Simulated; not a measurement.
Computed results, one entry a study.

Simulated STM of Al(110)-(1x3) missing row. The cell holds 14 atoms: 14 Al. Cell: a = 12.150 Å, b = 2.864 Å, c = 22.728 Å, α = 90.0°, β = 90.0°, γ = 90.0°. Vacuum lies along c. The calculation used plane-wave DFT, PBE, built-in PAW; Tersoff-Hamann images (and 3 further levels or steps), with cutoff 420 eV, 6×20×1 k-mesh, Fermi-Dirac occupations, smearing width 0.05 eV, surface Al(110)-(1x3) missing row, biases (-0.3, -1, -2, 0.3, 1, 2) V, heights (3, 5) Å in one of its runs. The work function is 3.97 eV, the filled states, sample bias -0.3 V, setpoint the mean density at 5 Å are corrugation 1.9 Å, highest 0.7 Å off the nearest upper atom (Al) and the filled states, sample bias -1 V, setpoint the mean density at 5 Å are corrugation 2.0 Å, highest 0.7 Å off the nearest upper atom (Al). The filled states, sample bias -2 V, setpoint the mean density at 5 Å are corrugation 1.7 Å, highest over Al, the empty states, sample bias +0.3 V, setpoint the mean density at 3 Å are corrugation 1.8 Å, highest over Al and the empty states, sample bias +0.3 V, setpoint the mean density at 5 Å are corrugation 1.2 Å, highest 1.4 Å off the nearest upper atom (Al). The empty states, sample bias +1 V, setpoint the mean density at 3 Å are corrugation 1.6 Å, highest over Al, the empty states, sample bias +1 V, setpoint the mean density at 5 Å are corrugation 0.85 Å, highest over Al and the empty states, sample bias +2 V, setpoint the mean density at 3 Å are corrugation 1.6 Å, highest over Al. The empty states, sample bias +2 V, setpoint the mean density at 5 Å are corrugation 0.88 Å, highest over Al. It took 6 runs, 11 min in all on 2 threads of Arm Neoverse V2, shared host (the runs of this entry). The bright spots lie over a point to the side of Al or, by bias and height, over Al in the filled states and over Al or, by bias and height, over a site between the upper atoms in the empty states, with corrugations from 0.85 to 2.0 Å. Between 3 and 5 Å the density falls as exp(−2κz) with κ from 0.97 to 1.15 Å⁻¹, so the current drops by a factor of 6.9 to 10 per ångström. The program's warnings: xc potential rough in thin density. The in-plane cell was held at the value typed in, not relaxed.

[Hosts, paths, dates, database ids (printed as entryN), source tags and the programs' standing remarks are cut or masked in the printed files.]
